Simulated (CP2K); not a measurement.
The N K edge of fumaronitrile was computed by TDDFT (CP2K XAS_TDP, aug-cc-pVDZ, TDA) at these levels: PBE0, PBEh(45%) and PBEh(45%) + GW2X. The first three lines of N1 (bonded to C) with a strength over 0.0015, energy in eV and strength:

| run | first | second | third |
| --- | --- | --- | --- |
| 1 | 394.63 (0.045) | 395.73 (0.056) | 399.78 (0.013) |
| 2 | 387.60 (0.028) | 389.34 (0.046) | 391.87 (0.020) |
| 3 | 399.88 (0.044) | 400.98 (0.055) | 405.03 (0.013) |

Q: Which run is which?

Run 1: PBEh(45%) (45 % exact exchange). Run 2: PBE0 (25 % exact exchange). Run 3: PBEh(45%) + GW2X (45 % exact exchange). Self-interaction lifts the core level, so the uncorrected lines rise with the share of exact exchange. The GW2X run keeps the spacings of its parent: 1.10 eV between the first two lines in run 3, 1.10 eV in run 1. Its shift is +5.25 eV, since the Kohn–Sham level at this share of exchange lies that far above the quasiparticle level.

What the underlying runs cost (CP2K, core-level spectrum, C4H2N2, 8 atoms, basis aug-cc-pVDZ), all on 2 threads of Arm Neoverse V1, shared host:

| level | runs | wall time |
| --- | --- | --- |
| PBEh(45%), all-electron | 2 | 18 to 67 s each |
| PBE0, all-electron | 1 | 68 s |

[Hosts, paths, dates, database ids (printed as entryN), source tags and the programs' standing remarks are cut or masked in the printed files.]
